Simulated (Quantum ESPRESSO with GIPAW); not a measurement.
# 13C and 1H NMR of C2H8BrN, calculated

Aim: the magnetic shielding of every site in C2H8BrN.

Method: DFT, PBEsol, plane-wave PAW (pslibrary 1.0.0 recipes), scalar-relativistic, GIPAW; a patched development version of the program, in Quantum ESPRESSO with GIPAW 8.0dev (patched build).

**1. Set-up**

The structure is monoclinic, space group P2_1/m (No. 11). The conventional cell has a = 4.720 Å, b = 6.282 Å, c = 8.529 Å, α = 90.00°, β = 93.34°, γ = 90.00°. Br has 1 H at 2.24 Å nearest. Nearest to N lie 3 H at 1.05 to 1.06 Å and 1 C at 1.49 Å. Nearest to C lie 3 H at 1.10 Å and 1 C at 1.51 Å. Nearest to C lie 2 H at 1.10 Å and 1 N at 1.49 Å and 1 C at 1.51 Å. Nearest to H lie 1 N at 1.05 Å. Nearest to H lie 1 C at 1.10 Å. Farther neighbours and most contacts between anions are not listed.

The cell is a computed entry of the Materials Project; it need not be the form that is stable at ambient conditions.

This structure had its atoms relaxed beforehand (DFT, PBEsol, plane-wave PAW (pslibrary 1.0.0 recipes), Quantum ESPRESSO with GIPAW), starting from the database entry, since shieldings follow bond lengths closely.

**2. Ground state**

The shielding is a linear response of the occupied states, which this run provides. It is converged far beyond what an energy needs, since the response uses the wavefunctions themselves. No empty states are asked for: the response is solved without them. The mesh has a spacing of 0.37 Å⁻¹ at most. The PAW files were made with ld1.x from the pslibrary 1.0.0 recipes, with GIPAW reconstruction switched on.

Input file scf.in:

```
&control
  calculation = 'scf'
  prefix = 'x'
  outdir = './tmp/'
  pseudo_dir = './'
/
&system
  ibrav = 0
  nat = 24
  ntyp = 4
  ecutwfc = 65
  ecutrho = 390
  nbnd = 38
/
&electrons
  conv_thr = 1.0d-10
  mixing_beta = 0.7
  electron_maxstep = 100
/
ATOMIC_SPECIES
  Br 79.904 Br.pbesol-dn-kjpaw_psl.1.0.0-gipaw.UPF
  N 14.007 N.pbesol-n-kjpaw_psl.1.0.0-gipaw.UPF
  C 12.011 C.pbesol-n-kjpaw_psl.1.0.0-gipaw.UPF
  H 1.008 H.pbesol-kjpaw_psl.1.0.0-gipaw.UPF
CELL_PARAMETERS angstrom
  4.71973200 0.00000000 0.00000000
  0.00000000 6.28166900 0.00000000
  -0.49647500 0.00000000 8.51455100
ATOMIC_POSITIONS crystal
  Br 0.37200798 0.25000000 0.15274244
  Br 0.62799202 0.75000000 0.84725756
  N 0.11970565 0.75000000 0.13750552
  N 0.88029435 0.25000000 0.86249448
  C 0.84635283 0.25000000 0.57217346
  C 0.15364717 0.75000000 0.42782654
  C 0.95676644 0.75000000 0.28162303
  C 0.04323356 0.25000000 0.71837697
  H 0.24598309 0.88733113 0.13284756
  H 0.29038414 0.89249155 0.43206431
  H 0.97919300 0.75000000 0.03598375
  H 0.17998289 0.39256066 0.72482184
  H 0.96929776 0.25000000 0.46618988
  H 0.29038414 0.60750845 0.43206431
  H 0.75401691 0.38733113 0.86715244
  H 0.75401691 0.11266887 0.86715244
  H 0.82001711 0.89256066 0.27517816
  H 0.70961586 0.10750845 0.56793569
  H 0.70961586 0.39249155 0.56793569
  H 0.02080700 0.25000000 0.96401625
  H 0.03070224 0.75000000 0.53381012
  H 0.82001711 0.60743934 0.27517816
  H 0.24598309 0.61266887 0.13284756
  H 0.17998289 0.10743934 0.72482184
K_POINTS automatic
  4 3 2 0 0 0
```

The run is started by

```bash
> mpirun -np 4 pw.x -nk 4 -in scf.in > scf.out
```

The log of the run:

```text
[...]
as large as its charge; the limit is 4.5
     Functions over the limit replaced by smooth ones with the moment of the charge, as mend_augmentation asks: 1
[...]
as large as its charge; the limit is 4.5
     Functions over the limit replaced by smooth ones with the moment of the charge, as mend_augmentation asks: 2
     This moves results (see INPUT_PW). Waves and levels in the save fit builds from 8.0dev_s219 on
     using ibrav=0 with symmetry is DISCOURAGED, use correct ibrav instead

     bravais-lattice index     =            0
     lattice parameter (alat)  =       8.9190  a.u.
     unit-cell volume          =    1703.5337 (a.u.)^3
     number of atoms/cell      =           24
     number of atomic types    =            4
     number of electrons       =        76.00
     number of Kohn-Sham states=           38
     kinetic-energy cutoff     =      65.0000  Ry
     charge density cutoff     =     390.0000  Ry
     scf convergence threshold =      1.0E-10
     mixing beta               =       0.7000
     number of iterations used =            8  plain     mixing
     Exchange-correlation= SLA-PW-PSX-PSC
                           (   1   4  10   8   0   0   0)
[...]
Br               17.00    79.90400     Br( 1.00)
     N                 5.00    14.00700     N ( 1.00)
     C                 4.00    12.01100     C ( 1.00)
     H                 1.00     1.00800     H ( 1.00)

      4 Sym. Ops., with inversion, found ( 2 have fractional translation)
[...]
number of k points=    12
[...]
Dense  grid:   221517 G-vectors     FFT dimensions: (  60,  80, 108)

     Smooth grid:   120597 G-vectors     FFT dimensions: (  45,  64,  90)

     Check: negative core charge=   -0.000003

     Initial potential from superposition of free atoms

     starting charge      75.9996, renormalised to      76.0000
     Starting wfcs are   58 randomized atomic wfcs

     Self-consistent Calculation

     iteration #  1     ecut=    65.00 Ry     beta= 0.70
     Davidson diagonalization with overlap
     ethr =  1.00E-02,  avg # of iterations =  2.0

     total energy              =   -1041.51686755 Ry
     estimated scf accuracy    <       1.93615279 Ry

     iteration #  2     ecut=    65.00 Ry     beta= 0.70
     Davidson diagonalization with overlap
     ethr =  2.55E-03,  avg # of iterations =  3.0

     total energy              =   -1041.95987845 Ry
     estimated scf accuracy    <       0.54368676 Ry

     iteration #  3     ecut=    65.00 Ry     beta= 0.70
     Davidson diagonalization with overlap
     ethr =  7.15E-04,  avg # of iterations =  2.1

     total energy              =   -1042.05579140 Ry
     estimated scf accuracy    <       0.01869640 Ry

[...]
total energy              =   -1042.06347560 Ry
[...]
iteration # 12     ecut=    65.00 Ry     beta= 0.70
     Davidson diagonalization with overlap
     ethr =  1.43E-12,  avg # of iterations =  4.0

     total energy              =   -1042.06347560 Ry
     estimated scf accuracy    <          1.4E-10 Ry

     iteration # 13     ecut=    65.00 Ry     beta= 0.70
     Davidson diagonalization with overlap
     ethr =  1.89E-13,  avg # of iterations =  4.0

     End of self-consistent calculation
     [one-electron energies left out]

!    total energy              =   -1042.06347560 Ry
     total all-electron energy =    -10959.844200 Ry
     estimated scf accuracy    <          8.9E-12 Ry

     The total energy is the sum of the following terms:
     one-electron contribution =    -702.77232838 Ry
     hartree contribution      =     349.79659988 Ry
     xc contribution           =    -101.12830088 Ry
     ewald contribution        =    -267.96237811 Ry
     one-center paw contrib.   =    -319.99706812 Ry

     convergence has been achieved in  13 iterations
[...]
JOB DONE.
```

Elapsed: 90 s, on 4 MPI ranks of Intel Xeon Platinum 8259CL at 2.50GHz (Skylake/Cascade Lake), shared host; peak memory 1.8 GiB.

It converged in 13 cycles to an estimated accuracy of 9e-12 Ry, on 12 irreducible k-points.

[end of part 1 of 2]

[Banner, clock, file and message-heading lines were taken out of the pw.x and gipaw.x logs.]

[Logs are printed without paths, hosts, clocks, repeated set-up lines and the standing remarks that a program may print on its own settings, such as how far it seeks lower states.]

[Hosts, paths, dates, database ids (printed as entryN), source tags and the programs' standing remarks are cut or masked in the printed files.]

[Where no reference line passes its bar on scatter, no shift is given, so a measured shift of this compound may stand uncompared.]
